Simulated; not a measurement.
# SrHfO3 (model cell, started as cubic perovskite with Hf in the octahedra): following an unstable mode, part 2 of 3

Aim: this structure of SrHfO3 (model cell, started as cubic perovskite with Hf in the octahedra) is to be tested for unstable modes, and one is followed downhill.

DFT LDA, scalar-relativistic, plane waves, PAW; PAW set soft_1.

So far, highest frequency on the path or at a solved wavevector (cm⁻¹): step 2 (phonons on a q mesh) 893. Also lowest frequency on the path (cm⁻¹): step 2 -187.

The structure was built from a prototype and need not be the compound's stable phase.

**4. The mode frozen in, largest atomic shift 0.32 Å**

The atoms are moved along the unstable eigenvector, the largest shift by 0.32 Å, with the cell fixed.

input.yaml reads:

```yaml
crystal:
  lattice:
    - [4.0685590772, 4.0685590772, 0.0]
    - [4.0685590772, 0.0, 4.0685590772]
    - [4.0685590772, 0.0, -4.0685590772]
  atoms:
    - { symbol: Sr, position: [0.0, 0.0, 0.0] }
    - { symbol: Sr, position: [0.0, 0.5, 0.5] }
    - { symbol: Hf, position: [0.5, 0.25, 0.75] }
    - { symbol: Hf, position: [0.5, 0.75, 0.25] }
    - { symbol: O, position: [0.5556153089, 0.0, 0.0] }
    - { symbol: O, position: [0.4443846911, 0.5, 0.5] }
    - { symbol: O, position: [0.0, 0.4443846911, 0.0] }
    - { symbol: O, position: [0.0, 0.0556153089, 0.5] }
    - { symbol: O, position: [0.5556153089, -0.0556153089, 0.5] }
    - { symbol: O, position: [0.4443846911, 0.5556153089, 0.0] }
kpoints:
  mp_grid: { grid: [6, 6, 6] }
hamiltonian:
  xc: lda
  pseudopotentials: { kind: paw, paw: { folder: soft_1 }, xc_functional: pbe }
scf:
  occupations: { method: gaussian, width: 0.02 }
output:
  forces: true
  stress: true
  eigenvalues: true
```

On the command line:

```bash
$ dft run input.yaml --threads 8 --pin off --max-ram 16384MiB --backend cpu --events-out ev --progress --plain --runs-dir out
```

Numbers of over 12 decimals in the logs are rounded to 6 here.

What it wrote:

```text
[...]
Crystal: 10 atoms, lattice volume = 134.695 Å³
Basis set: ecut = 420 eV, 2685 PW (Γ)
Bands: 65, of which v1, the nominal top of the filled ones, is band 54 counted from 1 (53 counted from 0)
Symmetry: 12 space group operations
[...]
k-points: 32 of 216
[...]
k-point 0: bands = [... 50 lower, 10.0366, 10.0991, 10.0991, 10.2126, 14.2603, 14.2603, 14.2609, 15.3816, ... 5 higher]
  k-point 1: bands = [... 50 lower, 9.7816, 9.9483, 10.0589, 10.0589, 14.5701, 14.6089, 14.6089, 15.8833, ... 5 higher]
  k-point 2: bands = [... 50 lower, 9.4994, 9.8144, 9.8144, 9.8474, 15.3111, 15.3111, 15.3764, 16.5532, ... 5 higher]
  k-point 31: bands = [... 50 lower, 9.5673, 9.5673, 9.8475, 9.8475, 15.7552, 15.7552, 16.4374, 16.4374, ... 5 higher]
[key lines of the parts left out:]
SCF converged after 9 iterations
Free energy (F): -41194.740754 eV
Fermi energy:    12.236402 eV
P = ⅓ Tr σ = -3.0037 GPa (-30.037 kbar)
```

It took 2.9 s on 8 threads of Arm Neoverse V2, shared host; peak memory 0.77 GiB; 21 s of CPU time.

Numbers from this step:

```
pressure                         : -3.004 GPa
gap on the k-mesh                : 4.048 eV
energy from the undistorted cell : -39.44 meV/atom
```

The energy, extrapolated to zero smearing, is -39.44 meV/atom against the undistorted cell.

The run ends at a pressure of -3.00 GPa, with forces up to 0.17 eV/Å.

**5. Energy along the mode, all amplitudes (two of the runs are shown above)**

An imaginary frequency means negative curvature, so the energy should fall and then rise again as anharmonic terms take over.

Numbers from this step:

```yaml
depth_at_the_lowest_point_sampled: 39.44 meV/atom
largest_atomic_shift_at_that_point: 0.32 Å
```

Table of energy from the parent by largest atomic shift:

```csv
largest atomic shift (Å),energy from the parent (meV/atom)
0.000,0
0.040,-0.981
0.080,-3.85
0.140,-11.2
0.220,-24.4
0.320,-39.4
0.450,-35.6
0.600,49.3
```

Displacement at unit largest shift by atom:

```csv
atom,x (Å),y (Å),z (Å),size
Sr1,0.000,0.000,0.000,0.000
Sr2,0.000,0.000,0.000,0.000
Hf3,0.000,0.000,0.000,0.000
Hf4,0.000,0.000,0.000,0.000
O5,0.707,0.707,0.000,1.000
O6,-0.707,-0.707,0.000,1.000
O7,-0.707,0.000,-0.707,1.000
O8,0.707,0.000,0.707,1.000
O9,0.000,0.707,-0.707,1.000
O10,0.000,-0.707,0.707,1.000
```

The lowest of the steps tried is at 0.32 Å, 39.4 meV/atom below the parent; the bottom of the well need not coincide with a step.

**6. Relaxation from the frozen mode**

Starting from the lowest point found, all atoms and the cell are let go, so that strain and other modes of the same symmetry can join in.

input.yaml: that of step 4 with these lines changed.

```diff
@@ -22,3 +22,3 @@
 scf:
-  occupations: { method: gaussian, width: 0.02 }
+  occupations: { method: fixed }
 output:
@@ -27 +27,10 @@
   eigenvalues: true
+  write_density: true
+  write_potential: true
+  elf: true
+  volumetric_format: npy
+relax:
+  adjacent_minimum: "off"
+  f_tol: 0.002
+  max_steps: 120
+  cell: { stress_tol: 0.03 }
```

What it wrote:

```text
[...]
Crystal: 10 atoms, lattice volume = 134.695 Å³
Basis set: ecut = 420 eV, 2685 PW (Γ)
Bands: 65, of which v1, the nominal top of the filled ones, is band 54 counted from 1 (53 counted from 0)
Symmetry: 12 space group operations
[...]
k-points: 32 of 216
[...]
SCF iter   1: F=—  HF=-41197.411592 eV  |F-HF|=—  |Δ(HF+E_count)|=         —  Δρ=9.16e-2  dr2=9.28e0  ethr=3.10e-3  ⟨swp⟩=5.2  Hψ=7172  notcnv=0  defer=236
[...]
SCF iter   9: F=-41194.740754 eV  HF=-41194.740754 eV  |F-HF|=4.54e-8  |Δ(HF+E_count)|=   2.35e-8  Δρ=6.26e-6  dr2=6.39e-8  ethr=9.26e-11  ⟨swp⟩=21.1  Hψ=22002  notcnv=0
SCF 1 converged in 9 iterations: F = -41194.740754 eV  dr2 = 6.39e-8
[...]
relax step   1: F+E_penalty+E_count = -41194.74075437 eV  Δ(F+E_penalty+E_count) = +0.000e0 eV  max|allowed force component| = 1.237e-1 eV/Å  Δτ_max = 0.0000 Å  P = -3.004 GPa  Ω = 134.695 Å³  (9 SCF iters, dr2 threshold 1.00e-7 eV, accepted)
Crystal: 10 atoms, lattice volume = 130.704 Å³
Basis set: ecut = 420 eV, 2595 PW (Γ)
[...]
iter 1 solved again at ethr=1.63e-5 eV; its pass at ethr=3.10e-3 eV (dr2=1.76e-2 eV) is discarded
[...]
SCF iter   7: F=-41194.809708 eV  HF=-41194.809708 eV  |F-HF|=2.05e-8  |Δ(HF+E_count)|=   2.71e-7  Δρ=1.08e-5  dr2=8.64e-8  ethr=9.26e-10  ⟨swp⟩=20.7  Hψ=24440  notcnv=0
SCF 2 converged in 7 iterations: F = -41194.809708 eV  dr2 = 8.64e-8
  Residual-converged pass: ⟨swp⟩=1.1  Hψ=2210  notcnv=0  max |occ|·‖R‖ = 7.1e-9 eV (tolerance 1.0e-8 eV)  dr2=8.64e-8  dr2_onsite=2.11e-7  max |Δocc| = 0.0e0
[...]
relax step   2: F+E_penalty+E_count = -41194.80970754 eV  Δ(F+E_penalty+E_count) = -6.895e-2 eV  max|allowed force component| = 8.057e-2 eV/Å  Δτ_max = 0.0499 Å  P = +1.621 GPa  Ω = 130.704 Å³  energy of the carried Pulay correction = +1.245e-2 eV  (7 SCF iters, dr2 threshold 1.00e-6 eV, accepted)
Crystal: 10 atoms, lattice volume = 130.933 Å³
Basis set: ecut = 420 eV, 2637 PW (Γ)
[...]
SCF iter   5: F=-41194.819067 eV  HF=-41194.819068 eV  |F-HF|=1.13e-6  |Δ(HF+E_count)|=   1.63e-7  Δρ=2.54e-5  dr2=6.31e-7  ethr=9.26e-10  ⟨swp⟩=18.4  Hψ=22720  notcnv=0
SCF 3 converged in 5 iterations: F = -41194.819067 eV  dr2 = 6.31e-7
relax step   3: F+E_penalty+E_count = -41194.81906695 eV  Δ(F+E_penalty+E_count) = -9.359e-3 eV  max|allowed force component| = 2.313e-2 eV/Å  Δτ_max = 0.0147 Å  P = +1.310 GPa  Ω = 130.933 Å³  energy of the carried Pulay correction = +1.173e-2 eV  (5 SCF iters, dr2 threshold 1.00e-6 eV, accepted)
[...]
relax step   4: F+E_penalty+E_count = -41194.82329108 eV  Δ(F+E_penalty+E_count) = -4.224e-3 eV  max|allowed force component| = 2.342e-2 eV/Å  Δτ_max = 0.0006 Å  P = +0.342 GPa  Ω = 131.525 Å³  energy of the carried Pulay correction = +9.859e-3 eV  (6 SCF iters, dr2 threshold 1.00e-6 eV, accepted)
[...]
relax step   5: F+E_penalty+E_count = -41194.82405925 eV  Δ(F+E_penalty+E_count) = -7.682e-4 eV  max|allowed force component| = 1.385e-3 eV/Å  Δτ_max = 0.0086 Å  P = -0.003 GPa  Ω = 131.643 Å³  energy of the carried Pulay correction = +9.489e-3 eV  (6 SCF iters, dr2 threshold 5.23e-7 eV, accepted)
[...]
relax step   6: F+E_penalty+E_count = -41194.81596711 eV  Δ(F+E_penalty+E_count) = +8.092e-3 eV  max|allowed force component| = 1.511e-3 eV/Å  Δτ_max = 0.0000 Å  P = -0.113 GPa  Ω = 131.643 Å³  stress off target by 1.49e-1 GPa  SCF on the basis re-selected at this cell (its energy is not comparable with the rows above)  (7 SCF iters)
[...]
relax step   7: F+E_penalty+E_count = -41194.81624466 eV  Δ(F+E_penalty+E_count) = -2.775e-4 eV  max|allowed force component| = 1.321e-5 eV/Å  Δτ_max = 0.0001 Å  P = -0.002 GPa  Ω = 131.564 Å³  energy of the carried Pulay correction = +2.435e-4 eV  (4 SCF iters, dr2 threshold 5.53e-8 eV, accepted)
[...]
SCF iter   1: F=—  HF=-41194.815964 eV  |F-HF|=—  |Δ(HF+E_count)|=         —  Δρ=8.34e-6  dr2=2.89e-8  ethr=1.10e-6  ⟨swp⟩=3.9  Hψ=12954  notcnv=0  defer=283
eigensolver tolerance schedule: the retry pair's looser diagonalisation over-reported the residual by 41166.95 of it (diagonalisation noise at an unbounded share of the residual, at the tolerance the schedule requests for it); recorded, not acted on — ethr = c·dr2/N_el stays at c = 1.0e-1
[...]
SCF iter   2: F=—  HF=-41194.815969 eV  |F-HF|=—  |Δ(HF+E_count)|=   5.37e-6  Δρ=5.76e-6  dr2=3.54e-8  ethr=2.67e-11  ⟨swp⟩=4.2  Hψ=6758  notcnv=0  defer=279
[...]
SCF iter   7: F=-41194.815969 eV  HF=-41194.815969 eV  |F-HF|=7.28e-12  |Δ(HF+E_count)|=  7.28e-12  Δρ=2.95e-8  dr2=8.58e-13  ethr=1.00e-12  ⟨swp⟩=5.9  Hψ=10666  notcnv=0
SCF 8 converged in 7 iterations: F = -41194.815969 eV  dr2 = 8.58e-13
relax step   8: F+E_penalty+E_count = -41194.81596907 eV  Δ(F+E_penalty+E_count) = +2.756e-4 eV  max|allowed force component| = 1.577e-5 eV/Å  Δτ_max = 0.0000 Å  P = -0.004 GPa  Ω = 131.564 Å³  stress off target by 5.77e-3 GPa  SCF on the basis re-selected at this cell (its energy is not comparable with the rows above)  (7 SCF iters)
[...]
SCF converged after 7 iterations
Free energy (F): -41194.815969 eV
[...]
Internal energy: -41194.815969 eV  (E = F + TS)
E sigma→0 (E₀):  -41194.815969 eV
Fermi energy:    10.551837 eV
[...]
--- Forces (eV/Å), atoms counted from 1 ---
  atom   1  Sr     0.00000000    -0.00000000     0.00000000
  atom   2  Sr    -0.00000000     0.00000000    -0.00000000
  atom   3  Hf     0.00000000     0.00000000     0.00000000
  atom   4  Hf     0.00000000     0.00000000    -0.00000000
  atom   5  O      0.00001577     0.00001577    -0.00000000
  atom   6  O     -0.00001577    -0.00001577     0.00000000
  atom   7  O     -0.00001577     0.00000000    -0.00001577
  atom   8  O      0.00001577    -0.00000000     0.00001577
  atom   9  O     -0.00000000     0.00001577    -0.00001577
  atom  10  O      0.00000000    -0.00001577     0.00001577
  max |Σ_I F_I| component: 2.02e-18 eV/Å
--- Stress (GPa, compression-positive) ---
       -0.003830       0.000972       0.000972
        0.000972      -0.003830      -0.000972
        0.000972      -0.000972      -0.003830
  P = ⅓ Tr σ = -0.0038 GPa (-0.038 kbar)
--- Band table (eV; the first three rows and the last of 32) ---
  k-point 0: bands = [... 50 lower, 10.1729, 10.3604, 10.3604, 10.5518, 14.5669, 14.7070, 14.7070, 16.0010, ... 7 higher]
  k-point 1: bands = [... 50 lower, 10.0304, 10.1799, 10.2942, 10.2942, 14.8825, 15.0389, 15.0389, 16.5169, ... 7 higher]
  k-point 2: bands = [... 50 lower, 9.7212, 10.0430, 10.0677, 10.0677, 15.6892, 15.7147, 15.7147, 16.7664, ... 7 higher]
  k-point 31: bands = [... 50 lower, 9.9055, 9.9055, 10.1561, 10.1561, 16.0446, 16.0446, 16.7428, 16.7428, ... 7 higher]
--- Relaxed structure (6 steps of the walk, 6 accepted, 2 SCFs on fresh bases) ---
  F+E_penalty+E_count = -41194.81596907 eV   max|allowed force component| = 1.577e-5 eV/Å   (the final SCF, on the basis selected at the relaxed cell)
  cell:  # Å, volume = 131.5641 Å³
    - [4.051619, 4.051619, 1.3877787807814457e-17]
    - [4.051619, 1.734723475976807e-18, 4.051619]
    - [4.022063, 0.029556, -4.022063]
  atoms:
    - { symbol: Sr, position: [0, 0, 0] }
    - { symbol: Sr, position: [-7.809643773684649e-19, 0.5, 0.500000] }
    - { symbol: Hf, position: [0.500000, 0.250000, 0.75] }
    - { symbol: Hf, position: [0.5, 0.75, 0.25] }
    - { symbol: O, position: [0.568195, 3.910260850116545e-19, -3.968155594723628e-19] }
    - { symbol: O, position: [0.431805, 0.500000, 0.500000] }
    - { symbol: O, position: [2.168404344971009e-19, 0.431805, 0.0] }
    - { symbol: O, position: [-6.505213034913027e-19, 0.068195, 0.500000] }
    - { symbol: O, position: [0.568195, -0.068195, 0.5] }
    - { symbol: O, position: [0.431805, 0.568195, -5.551115123125783e-17] }
```

Run time: 26 s. Hardware: 8 threads; peak memory 0.8 GiB.

Relaxation path:

```csv
step,energy less that of the first step (eV),largest force component (eV/Å),pressure (GPa),volume (Å³)
1,0.0000,0.1237,-3.00,134.70
2,-0.0690,0.0806,1.62,130.70
3,-0.0783,0.0231,1.31,130.93
4,-0.0825,0.0234,0.34,131.53
5,-0.0833,0.0014,0.00,131.64
6*,-0.0752,0.0015,-0.11,131.64
7,-0.0755,0.0000,0.00,131.56
8*,-0.0752,0.0000,0.00,131.56
```

Relaxation steps marked * repeat the geometry before them on a plane-wave basis chosen anew for their cell, so energy and pressure can jump there.

The run keeps the 12 symmetry operations that it works with, so distortions that break them were not tested.

```csv
"conventional cell, symmetrised",before,after,change
a (Å),5.754,5.730,-0.4 %
b (Å),5.754,5.730,-0.4 %
c (Å),14.094,13.882,-1.5 %
volume (Å³/atom),13.47,13.16,-2.3 %
```

The atoms that moved most (Å, as changes of fractional coordinates times the final cell):

```csv
atom,dx,dy,dz,length
O8,0.051,0.000,0.051,0.072
O5,0.051,0.051,0.000,0.072
O10,0.000,-0.051,0.051,0.072
O7,-0.051,0.000,-0.051,0.072
O9,0.000,0.051,-0.051,0.072
O6,-0.051,-0.051,0.000,0.072
```

This step gave:

- pressure: -0.003830 GPa
- gap on the k-mesh: 4.015 eV
- volume per atom: 13.16 Å³

Electrostatic potential energy in the ac plane of the conventional cell at fractional y = 0.000, with atoms of Sr and Hf and O within 0.2 Å of it. With pseudopotentials it is smooth inside the atoms' cores, unlike the true potential.

Ten even steps from '0' (-61 eV) to '9' (16 eV), each cell a mean:
```
5568999999999855
7789999999866887
9999999999878999
9999999999999999
4689998899999975
0068974369999820
0169985479999840
7899999999999987
9999999999999999
9999999999867999
6689999999877876
6568999999999756
5568999999999855
7788669999999987
9998779999999999
9999999999999999
4689999988999975
0068999843599820
0168999854699840
7899999999999987
9999999999999999
9998669999999999
6688779999999876
6568999999999756
```
Columns run along a (5.7 Å; values clipped at the 3rd and 97th percentile), rows up along c (13.9 Å), edges of the conventional cell, whose origin can differ from the input's. Atoms in or near the plane, at fractional coordinates: Sr at (0.00, 0.75), Sr at (0.00, 0.25), Hf at (0.00, 0.50), Hf at (0.00, 0.00), O at (0.43, 0.75), O at (0.57, 0.25).

Valence density in the ac plane of the conventional cell at fractional y = 0.000, with atoms of Sr and Hf and O within 0.2 Å of it. It is the smooth field of the valence electrons, not physical close to the nuclei.

Values in e/Å³, 24 rows by 16 columns, each cell a mean:
```
23  8  1  0  0  0  0  0  0  0  0  1  1  1  3 17
 1  1  0  0  0  0  0  0  0  0  1  2  2  1  1  1
 0  0  0  0  0  0  0  0  0  0  1  2  1  1  0  0
 0  0  0  0  0  0  0  0  0  0  0  0  0  0  0  0
 1  1  0  0  0  0  1  1  1  0  0  0  0  0  1  1
 2  2  1  0  0  2  5  6  3  1  0  0  0  1  2  2
 2  2  1  0  0  1  4  4  2  0  0  0  0  1  2  2
 1  1  0  0  0  0  0  1  0  0  0  0  0  0  0  1
 0  0  0  0  0  0  0  0  0  0  0  0  0  0  0  0
 0  0  0  0  0  0  0  0  0  0  1  2  2  1  0  0
 3  1  0  0  0  0  0  0  0  0  1  2  1  1  1  2
37 12  2  0  0  0  0  0  0  0  0  0  0  1  5 26
23  8  1  1  1  0  0  0  0  0  0  0  0  0  3 17
 1  1  1  1  2  2  1  0  0  0  0  0  0  0  0  1
 0  0  0  1  2  1  1  0  0  0  0  0  0  0  0  0
 0  0  0  0  0  0  0  0  0  0  0  0  0  0  0  0
 1  1  0  0  0  0  0  0  1  1  1  0  0  0  1  1
 2  2  1  0  0  0  0  1  5  6  3  1  0  1  2  2
 2  2  1  0  0  0  0  1  3  5  2  1  0  1  2  2
 1  1  0  0  0  0  0  0  0  1  0  0  0  0  0  1
 0  0  0  0  0  0  0  0  0  0  0  0  0  0  0  0
 0  0  0  1  2  2  1  0  0  0  0  0  0  0  0  0
 3  1  1  1  2  1  1  0  0  0  0  0  0  0  1  2
36 12  2  0  0  0  0  0  0  0  0  0  0  1  5 26
```
Columns run along a (5.7 Å), rows up along c (13.9 Å), edges of the conventional cell, whose origin can differ from the input's. Atoms in or near the plane, at fractional coordinates: Sr at (0.00, 0.75), Sr at (0.00, 0.25), Hf at (0.00, 0.50), Hf at (0.00, 0.00), O at (0.43, 0.75), O at (0.57, 0.25).

ELF in the ac plane of the conventional cell at fractional y = 0.000, with atoms of Sr and Hf and O within 0.2 Å of it. It is the smooth field of the valence electrons, not physical close to the nuclei.

Ten even steps from '0' (0.03) to '9' (0.85), each cell a mean:
```
9841000003665269
3212310026999623
0012210015899730
1000001111354201
9840268863100268
3882597698301795
6872488897201697
7620146642010147
0000000002576410
0013310016999730
5411210016898535
9941110002443279
9843665100000269
3248998400022113
0158997300022200
1113542111100001
9841002578740268
3894016976872595
6983015887972497
7620111356520147
0025764100000000
0169998400023210
5437997300012125
9942443100010279
```
Columns run along a (5.7 Å), rows up along c (13.9 Å), edges of the conventional cell, whose origin can differ from the input's. Atoms in or near the plane, at fractional coordinates: Sr at (0.00, 0.75), Sr at (0.00, 0.25), Hf at (0.00, 0.50), Hf at (0.00, 0.00), O at (0.43, 0.75), O at (0.57, 0.25).

The distorted start has space group R-3c; the relaxation ends in R-3c.

**7. The new phase in its own primitive cell**

The relaxed structure is symmetrised, reduced to its primitive cell and relaxed tightly, as its phonons need.

input.yaml reads:

```yaml
crystal:
  lattice:
    - [2.864927099, 1.6540664318, 4.627213471]
    - [-2.864927099, 1.6540664318, 4.627213471]
    - [0.0, -3.3081328636, 4.627213471]
  atoms:
    - { symbol: Sr, position: [0.75, 0.75, 0.75] }
    - { symbol: Sr, position: [0.25, 0.25, 0.25] }
    - { symbol: Hf, position: [0.5, 0.5, 0.5] }
    - { symbol: Hf, position: [0.0, 0.0, 0.0] }
    - { symbol: O, position: [0.3181948321, 0.75, 0.1818051679] }
    - { symbol: O, position: [0.6818051679, 0.25, 0.8181948321] }
    - { symbol: O, position: [0.1818051679, 0.3181948321, 0.75] }
    - { symbol: O, position: [0.8181948321, 0.6818051679, 0.25] }
    - { symbol: O, position: [0.25, 0.8181948321, 0.6818051679] }
    - { symbol: O, position: [0.75, 0.1818051679, 0.3181948321] }
kpoints:
  mp_grid: { grid: [6, 6, 6] }
hamiltonian:
  xc: lda
  pseudopotentials: { kind: paw, paw: { folder: soft_1 }, xc_functional: pbe }
scf:
  occupations: { method: fixed }
output:
  forces: true
  stress: true
  eigenvalues: true
relax:
  adjacent_minimum: "off"
  f_tol: 0.001
  max_steps: 60
  cell: { stress_tol: 0.01 }
```

What it wrote:

```text
[...]
Crystal: 10 atoms, lattice volume = 131.564 Å³
Basis set: ecut = 420 eV, 2625 PW (Γ)
Bands: 65, of which v1, the nominal top of the filled ones, is band 54 counted from 1 (53 counted from 0)
Symmetry: 12 space group operations
[...]
k-points: 32 of 216
[...]
- { symbol: Hf, position: [0.500000, 0.500000, 0.500000] }
    - { symbol: Hf, position: [0.0, 0.0, 0.0] }
    - { symbol: O, position: [0.3181948321, 0.750000, 0.1818051679] }
    - { symbol: O, position: [0.6818051679, 0.250000, 0.8181948321] }
    - { symbol: O, position: [0.181805, 0.3181948321, 0.75] }
    - { symbol: O, position: [0.818195, 0.681805, 0.25] }
    - { symbol: O, position: [0.250000, 0.818195, 0.6818051679] }
    - { symbol: O, position: [0.75, 0.181805, 0.318195] }
[key lines of the parts left out:]
SCF converged after 7 iterations
Free energy (F): -41194.815969 eV
Fermi energy:    10.551838 eV
P = ⅓ Tr σ = -0.0038 GPa (-0.038 kbar)
```

It took 6.1 s on 8 threads; peak memory 0.77 GiB.

Little changed from the start: no atom moved by 0.005 Å and no cell edge by 0.1 %.

This step gave:

* pressure: -0.003828 GPa
* direct gap on mesh: 4.015 eV

The largest force component left is 0.022 meV/Å and the pressure is -0.004 GPa, within the tolerances set. The cell now holds 13.16 Å³/atom.

(Part 2 of 3 ends here.)

[Logs are printed without paths, hosts, clocks, repeated set-up lines and the standing remarks that a program may print on its own settings, such as how far it seeks lower states.]

[Hosts, paths, dates, database ids (printed as entryN), source tags and the programs' standing remarks are cut or masked in the printed files.]
